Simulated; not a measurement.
# O bridging a bond of a BP sheet in every 8 sites: bands and core levels, part 4 of 5

What would XPS and angle-resolved spectra of O bridging a bond of a BP sheet in every 8 sites look like?

DFT, PBE, plane-wave PAW, default files, scalar-relativistic.

So far, gap on the path (eV): step 2 (the plain sheet) 0.894.

In doubt: the core-hole state may not be the lowest (step 5), which bears on core levels.

### Step 4. Bands, DOS and potential (continued)

The intensity has structure finer than the step of the table below, so its rows give means over 1 eV, whole bins alone (the curve runs from -23.4 to 1.38 eV). Peaks (eV: height): O K -6.3: 99.8, -2.3: 95.2; O K, E along x -6.3: 139, -2.3: 68.3; O K, E along y -5.2: 108, -2.3: 173; O K, E along z -21.4: 18.2, -6.9: 100.0, -5.4: 91.1, -3.0: 47.3; B K -11.0: 41.9, -3.2: 99.7.

Shapes are the site's partial DOS without matrix elements, which overweights lines from ligand s bands. The intensity by emission energy less the core level's binding energy, zero at the Fermi level; means over each step; 7 of 13 lines; values in % of the unpolarised maximum:

| emission energy less the core level's binding energy (eV) | O K | O K, E along x | O K, E along y | O K, E along z | B K | B K, E along x | B K, E along y |
| --- | --- | --- | --- | --- | --- | --- | --- |
| -22 | 4.02 | 0.303 | 0.188 | 11.6 | 3.97 | 5.08 | 2.31 |
| -21 | 4.40 | 0.345 | 0.213 | 12.6 | 4.38 | 5.61 | 2.56 |
| -20 | 1.34 | 0.301 | 0.212 | 3.49 | 1.25 | 1.60 | 0.883 |
| -19 | 0.684 | 0.336 | 0.241 | 1.48 | 0.668 | 0.863 | 0.615 |
| -18 | 0.548 | 0.405 | 0.285 | 0.953 | 0.582 | 0.759 | 0.644 |
| -17 | 0.554 | 0.511 | 0.349 | 0.801 | 0.658 | 0.867 | 0.812 |
| -16 | 0.648 | 0.682 | 0.446 | 0.815 | 0.898 | 1.19 | 1.17 |
| -15 | 0.875 | 1.02 | 0.618 | 0.992 | 1.54 | 2.06 | 2.07 |
| -14 | 1.64 | 2.12 | 1.13 | 1.69 | 4.65 | 6.25 | 6.20 |
| -13 | 3.72 | 5.33 | 2.53 | 3.30 | 14.8 | 20.5 | 20.8 |
| -12 | 8.31 | 12.1 | 5.17 | 7.69 | 29.2 | 41.0 | 41.2 |
| -11 | 12.5 | 16.9 | 7.19 | 13.4 | 38.3 | 51.6 | 56.6 |
| -10 | 7.52 | 9.14 | 4.69 | 8.73 | 11.5 | 15.1 | 17.1 |
| -9 | 21.1 | 23.0 | 12.9 | 27.3 | 8.35 | 11.2 | 11.6 |
| -8 | 60.0 | 66.8 | 35.0 | 78.1 | 19.7 | 27.6 | 26.1 |
| -7 | 85.2 | 105 | 60.0 | 90.7 | 30.2 | 38.9 | 40.9 |
| -6 | 92.7 | 113 | 86.5 | 78.5 | 46.7 | 58.5 | 64.6 |
| -5 | 77.8 | 70.4 | 93.3 | 69.6 | 57.9 | 72.0 | 80.3 |
| -4 | 47.0 | 35.9 | 58.0 | 47.1 | 86.4 | 97.2 | 90.8 |
| -3 | 66.7 | 48.0 | 109 | 43.6 | 85.5 | 76.4 | 79.3 |
| -2 | 79.5 | 55.1 | 139 | 44.2 | 65.0 | 39.4 | 46.8 |
| -1 | 26.1 | 19.4 | 28.2 | 30.7 | 38.0 | 19.2 | 14.3 |
| 0 | 4.55 | 3.75 | 4.46 | 5.44 | 3.40 | 2.39 | 2.03 |

Sums over each group's atoms; left-over states aren't shared out by site. Site centres, by row:

```csv
group,element,shell,occupied states,centre of occupied part (eV),centre up to the window's top (eV)
centre,O,2s,1.696,-18.06,-17.28
centre,O,2p,4.802,-5.651,-5.081
centre,B,2s,0.8077,-10.66,-7.631
centre,B,2p,2.416,-7.32,-4.605
centre,P,3s,3.313,-11.16,-8.255
centre,P,3p,9.422,-4.842,-3.394
next shell,B,2s,2.68,-9.449,-6.8
next shell,B,2p,7.994,-5.371,-2.92
far,P,3s,1.086,-11.28,-8.096
far,P,3p,3.25,-4.458,-3.009
```

Window up to 4.5 eV. Shell moments, by row:

```
element  shell  occupied states an atom  centre of occupied part (eV)  rms width of occupied part (eV)  centre up to the window's top (eV)  rms width up to the window's top (eV)
      O     2s                    1.696                        -18.06                            5.849                              -17.28                                  6.954
      O     2p                    4.802                        -5.651                            3.369                              -5.081                                  3.818
      B     2s                    0.872                         -9.73                            3.855                              -6.995                                  6.339
      B     2p                    2.602                        -5.823                            4.117                              -3.289                                  5.195
      P     3s                      1.1                        -11.19                            3.168                              -8.215                                  6.529
      P     3p                    3.168                        -4.744                            3.402                              -3.295                                  4.289
```

Table of broadened DOS, unweighted empty DOS by E, zero at the Fermi level; read off at these points:

E (eV), broadened DOS, unweighted empty DOS (states/eV/cell) and a bar:
```
    -0.93       0.00 
    -0.82       0.00 
    -0.62       0.00 
    -0.53       0.00 
    -0.42       0.00 
    -0.33       0.00 
    -0.12       0.02 
    -0.03       0.07 
     0.07       0.17 #
     0.28       0.68 ####
     0.38       1.11 ######
     0.47       1.57 #########
     0.68       2.18 ############
     0.78       2.19 ############
     0.88       2.03 ###########
     0.97       1.77 ##########
     1.18       1.30 #######
     1.27       1.19 #######
     1.38       1.20 #######
     1.57       1.59 #########
     1.68       1.90 ###########
     1.77       2.24 ############
     1.98       2.76 ###############
     2.08       2.88 ################
     2.17       2.89 ################
     2.27       2.77 ###############
     2.48       2.27 #############
     2.58       2.05 ###########
     2.67       1.97 ###########
     2.88       2.34 #############
     2.98       2.74 ###############
     3.08       3.20 ##################
     3.27       3.94 ######################
     3.38       4.17 #######################
     3.48       4.36 ########################
     3.58       4.58 #########################
     3.77       5.18 #############################
     3.88       5.42 ##############################
```

The spectra weight each projected shell by its atomic cross section (Dirac–Hartree–Slater) and angular factor, for unpolarised light with the analyser at 45° from the beam. Broadening, on top of any smearing of the DOS itself: a Gaussian of 0.3 eV and a Lorentzian of 0.05 eV plus 0.05 times the binding energy (full widths), Fermi edge at 300 K. Each atom is damped by exp[−depth/(λ cos θ)], θ = 45° from the normal, λ from the universal curve. Curves are cut 10 eV under the photon energy, above any shell that the free atom's threshold puts out of reach, or at the lower edge of the window: 23.4 eV at 150 eV, 23.4 eV at 1486.7 eV, 23.4 eV at 5414.7 eV and 23.4 eV at 8047.8 eV. Dipole terms alone, which is rough above 3 keV; no background, satellites or final-state effects.

How the area divides among the shells (%):

```
shell  150 eV  1486.7 eV  5414.7 eV  8047.8 eV
 O 2s    15.0       20.9       19.1       18.1
 O 2p    31.3        5.0        1.3        0.9
 B 2s     7.8        6.0        4.3        3.9
 B 2p     4.1        0.4        0.1        0.1
 P 3s    10.5       39.5       60.8       66.0
 P 3p    31.2       28.1       14.4       11.0
```

The largest force component on a free atom is 0.007 eV/Å, so the atoms are at rest for these settings too. The starting moments died away, so the state found is non-magnetic. At the Fermi level the DOS is 0.00 states/eV a cell, a small value.

### Step 5. Core levels by total-energy differences

XPS shifts tell sites apart. Each chosen atom gets a core hole in a self-consistent pass of its own.

input.yaml

```yaml
crystal:
  lattice:
    - [6.42, 0.0, 0.0]
    - [-3.21, 5.5598830923, 0.0]
    - [0.0, 0.0, 15.3075361755]
  atoms:
    - { symbol: O_h, position: [0.2442557668, 0.2555444825, 0.548884779], spin: 0.3 }
    - { symbol: B_h, position: [0.1627211672, 0.3369325791, 0.474913849], spin: 0.3 }
    - { symbol: B_h, position: [0.1655653542, 0.8258619914, 0.4571222313] }
    - { symbol: P_h, position: [0.8329640391, 0.6667054029, 0.4654524318] }
    - { symbol: B_h, position: [0.6656899045, 0.8340088279, 0.4563345136] }
    - { symbol: P, position: [0.8319192039, 0.1657762274, 0.4430821717], spin: 0.3 }
    - { symbol: P, position: [0.3339076371, 0.6677616736, 0.4430883418], spin: 0.3 }
    - { symbol: B, position: [0.6738044943, 0.3340970451, 0.4571301667] }
    - { symbol: P_h, position: [0.3380660329, 0.1615967511, 0.4638166851], spin: 0.3 }
magnetization:
  spin_polarized: true
kpoints:
  mp_grid: { grid: [12, 12, 1] }
scf:
  occupations: { method: fermi_dirac, width: 0.03 }
  n_extra_bands: 9
hamiltonian:
  xc: pbe
  pseudopotentials: { kind: paw }
output:
  forces: true
  write_potential: true
  volumetric_format: []
  core_levels:
    shells: { B_h: "1s", P_h: "2p", O_h: "1s" }
    counted_from: fermi_level
efield:
  axis: 3
  dipole_correction: true
```

Launch:

```bash
dft run input.yaml --threads 4 --pin off --max-ram 6144MiB --backend cpu --events-out ev --progress --plain --runs-dir out
```

Numbers of over 12 decimals in the logs are rounded to 6 here.

The log of the run:

```text
[...]
Crystal: 9 atoms, lattice volume = 546.394 Å³
Basis set: ecut = 420 eV, 10755 PW (Γ), exchange–correlation on 90×90×216 points (8 copies of the dense FFT grid, shifted against one another)
Bands: 28, of which v1, the nominal top of the filled ones, is band 19 counted from 1 (18 counted from 0)
Symmetry: 1 space group operations
k-points: 74 of 144 (time reversal used)
[...]
Starting moments: Σ|m| = 1.5 μB on 5 of 9 sites
[...]
SCF iter   1: F=—  HF=-4216.984164 eV  |F-HF|=—  |Δ(HF+E_count)|=         —  Δρ=2.53e-2 (↑2.08e-2 ↓2.53e-2)  dr2=1.28e1  dr2_m=1.41e-1  M=0.003 μB ∫|m|=0.221 μB  β_m=0.30  ethr=3.10e-3  p=0.000 e·Å  D=4.37e-7 V/Å  ΔV_dip=-0.00 eV  dr2_dipole=1.41e-1  V_vac-E_F(+/−)=7.06/7.06 eV  ⟨swp⟩=11.7  Hψ=31639  notcnv=0  defer=1
[...]
SCF iter  17: F=-4213.153377 eV  HF=-4213.153377 eV  |F-HF|=1.46e-11  |Δ(HF+E_count)|=  3.67e-10  Δρ=6.80e-8 (↑6.69e-8 ↓6.80e-8)  dr2=4.30e-11  dr2_m=1.79e-11  M=-0.000 μB ∫|m|=0.000 μB  ethr=1.00e-12  p=-0.107 e·Å  D=-3.56e-2 V/Å  ΔV_dip=0.54 eV  dr2_dipole=7.30e-13  V_vac-E_F(+/−)=5.37/4.82 eV  ⟨swp⟩=6.3  Hψ=24034  notcnv=0
SCF 1 converged in 17 iterations: F = -4213.153377 eV  dr2 = 4.30e-11
[...]
── core hole 1/6: 1s of O_h 0 ──
── 1s of O_h 0: 530.028 eV over the cell without the hole, in 12 iterations ──
── core hole 2/6: 1s of B_h 1 ──
── 1s of B_h 1: 188.551 eV over the cell without the hole, in 12 iterations ──
── core hole 3/6: 1s of B_h 2 ──
── 1s of B_h 2: 187.487 eV over the cell without the hole, in 12 iterations ──
── core hole 4/6: 2p of P_h 3 ──
── 2p of P_h 3: 129.500 eV over the cell without the hole, in 12 iterations ──
── core hole 5/6: 1s of B_h 4 ──
── 1s of B_h 4: 187.701 eV over the cell without the hole, in 11 iterations ──
── core hole 6/6: 2p of P_h 8 ──
── 2p of P_h 8: 130.357 eV over the cell without the hole, in 13 iterations ──
SCF converged after 17 iterations
Magnetization: -0.0000 μB (19.0000 up, 19.0000 down)
Absolute magnetization: 0.0000 μB (∫|ρ↑−ρ↓|, with the PAW one-centre terms)
[...]
Per-site moments (μB) at R_I (Å): [(-7.026314250227265e-7, 0.598148), (-3.7962750726464155e-7, 0.598148), (-5.648511253753131e-7, 0.754028), (3.78870751093015e-7, 0.764850), (-1.7871345843099677e-7, 0.765481), (3.1422211278062324e-7, 0.754022), (3.154881566703033e-7, 0.754028), (-5.600769536349313e-7, 0.754022), (5.149508160486709e-7, 0.688447)]
Free energy (F): -4213.153377 eV
[...]
Internal energy: -4213.153377 eV  (E = F + TS)
E sigma→0 (E₀):  -4213.153377 eV
Entropy (-TS):   -0.000000 eV (-0.000 meV/atom)
Fermi energy:    -2.479670 eV
Dipole field:    D = -0.035576 V/Å  (p = -0.107425 e·Å, saw-weighted, corrected)
Work function:   Φ+ = 5.3679 eV   Φ− = 4.8233 eV
[...]
--- Forces (eV/Å), atoms counted from 1 ---
  atom   1  O_h     0.00135238    -0.00358420    -0.00253911
  atom   2  B_h     0.00032338     0.00343037     0.00697204
  atom   3  B_h     0.00200870    -0.00120151     0.00205178
  atom   4  P_h    -0.00319697     0.00162898     0.00335703
  atom   5  B_h    -0.00063799    -0.00151300    -0.00055800
  atom   6  P      -0.00458490    -0.00310040    -0.00595375
  atom   7  P      -0.00012485     0.00522310    -0.00647874
  atom   8  B       0.00141283    -0.00035631     0.00072574
  atom   9  P_h     0.00344737    -0.00052701     0.00242913
  max |Σ_I F_I| component: 6.12e-6 eV/Å
--- Band table (eV; the first three rows and the last of 148) ---
  k-point 0 ↑: bands = [... 15 lower, -4.2541, -3.7680, -3.7420, -3.3328, -1.6756, -0.8948, -0.6742, 0.0522, ... 5 higher]
  k-point 1 ↑: bands = [... 15 lower, -4.3435, -3.8917, -3.7672, -3.3260, -1.6752, -0.8511, -0.5527, 0.1864, ... 5 higher]
  k-point 2 ↑: bands = [... 15 lower, -4.5824, -4.2065, -3.7997, -3.3389, -1.6858, -0.7266, -0.2429, 0.4595, ... 5 higher]
  k-point 73 ↓: bands = [... 15 lower, -5.3378, -4.5556, -4.2327, -3.6896, -1.0063, -0.6954, 0.1420, 0.8323, ... 5 higher]
--- Core levels from the Fermi level, as differences alone (as output.core_levels.counted_from types it, but the bands leave a gap at the count of the electrons, taken for an insulator's: a denser mesh tells a metal's; a hole's nearest image at 6.4 Å) ---
  atom         alike  shell      binding/eV   shift/eV difference/eV images/eV   SCF
  O_h 0            1     1s               –     +0.000       530.028         –    12
  B_h 1            1     1s               –     +0.000       188.551         –    12
  B_h 2            1     1s               –     -1.064       187.487         –    12
  P_h 3            1     2p               –     +0.000       129.500         –    12
  B_h 4            1     1s               –     -0.851       187.701         –    11
  P_h 8            1     2p               –     +0.858       130.357         –    13
  the dataset of O_h with a 1s hole: scattering error 0.001 eV (0.001 eV in the local channel); free atom: scalar-relativistic, large and small components
  the dataset of B_h with a 1s hole: scattering error 0.000 eV (0.000 eV in the local channel); free atom: scalar-relativistic, large and small components
  the dataset of P_h with a 2p hole: scattering error 0.002 eV (0.000 eV in the local channel); free atom: scalar-relativistic, large and small components
  the two lines of P_h's 2p: 2p1/2 +0.581 eV and 2p3/2 -0.291 eV off its levels, 1 : 2 in strength
  O_h 0 1s: stability_check_not_made
  B_h 1 1s: seeded_moment_not_kept, stability_check_not_made
  B_h 2 1s: stability_check_not_made
  B_h 4 1s: stability_check_not_made
  P_h 8 2p: seeded_moment_not_kept, stability_check_not_made
```

It took 19 min on 4 threads of Arm Neoverse V2, shared host; peak memory 2.7 GiB; 76 min of CPU time.

Each level is the free energy with the hole less that without it. The input sends the electron to the Fermi level, but the cell has a gap, so it lands in the lowest empty state and these are excitation energies. The hole's nearest image is 6.4 Å away.

```
atom                region  shell  level (eV)  shift (eV)  potential at nucleus, shift (V)     j lines (eV)                                            doubts
  O1  outermost added atom     1s      530.03           -                            +0.00                -                          stability check not made
  B2         1.5 Å from O1     1s      188.55       +0.85                            +0.53                -  seeded moment not kept, stability check not made
  B3         2.9 Å from O1     1s      187.49       -0.21                            -0.14                -                          stability check not made
  P4         3.6 Å from O1     2p      129.50       -0.86                            -1.15  130.08 / 129.21                                                 -
  B5         3.6 Å from O1     1s      187.70       +0.00                            +0.00                -                          stability check not made
  P9         1.7 Å from O1     2p      130.36       +0.00                            +0.00  130.94 / 130.07  seeded moment not kept, stability check not made
```

Levels of p, d and f shells are means over their two j lines, weighted by degeneracy; the splitting comes from the atom's own solve. Shifts count from the last listed atom of each element. A higher potential at the nucleus binds core electrons more tightly, so that column is a rough initial-state shift.

The B 1s lines of the listed atoms alone (other atoms of the cell aren't counted), as Gaussians 0.8 eV wide, no depth weighting. The intensity by B 1s level; read off at these points:

| B 1s level (eV) | intensity (%) |
| --- | --- |
| 186.0 | 0.00380 |
| 186.2 | 0.0430 |
| 186.4 | 0.346 |
| 186.6 | 1.99 |
| 186.8 | 8.28 |
| 187.0 | 24.8 |
| 187.2 | 54.0 |
| 187.4 | 85.6 |
| 187.6 | 100.0 |
| 187.8 | 88.3 |
| 188.0 | 65.8 |
| 188.2 | 53.8 |
| 188.4 | 54.7 |
| 188.6 | 53.3 |
| 188.8 | 40.1 |
| 189.0 | 21.8 |
| 189.2 | 8.41 |
| 189.4 | 2.30 |
| 189.6 | 0.445 |
| 189.8 | 0.0609 |
| 190.0 | 0.00587 |

The P 2p lines of the listed atoms alone (other atoms of the cell aren't counted), as Gaussians 0.8 eV wide, no depth weighting. The intensity by P 2p level; read off at these points:

```
P 2p level (eV)  intensity (%)
         127.80         0.0119
         127.90         0.0385
         128.00          0.114
         128.10          0.312
         128.20          0.780
         128.30           1.79
         128.40           3.77
         128.50           7.27
         128.60           12.9
         128.70           20.9
         128.80           31.1
         128.90           42.6
         129.00           53.7
         129.10           62.5
         129.20           67.7
         129.30           69.2
         129.40           68.4
         129.50           67.8
         129.60           69.8
         129.70           75.5
         129.80           84.1
         129.90           93.0
         130.00           99.0
         130.06          100.0
         130.10           99.4
         130.20           93.4
         130.30           82.5
         130.40           69.5
         130.50           57.4
         130.60           48.2
         130.70           42.4
         130.80           39.2
         130.90           36.8
         131.00           33.8
         131.10           29.6
         131.20           24.2
         131.30           18.4
         131.40           12.8
         131.50           8.21
         131.60           4.83
         131.70           2.61
         131.80           1.29
         131.90          0.587
         132.00          0.244
         132.10         0.0933
         132.20         0.0326
         132.30         0.0105
         132.40        0.00309
```

No moment survives the cycle: this start ends non-magnetic.

(Part 4 of 5 ends here.)

[Logs are printed without paths, hosts, clocks, repeated set-up lines and the standing remarks that a program may print on its own settings, such as how far it seeks lower states.]

[Hosts, paths, dates, database ids (printed as entryN), source tags and the programs' standing remarks are cut or masked in the printed files.]

[Maps of the electrostatic potential energy from the program leave out the sawtooth potential of an applied field or a dipole correction, so their vacuum need not be flat; work functions include it.]
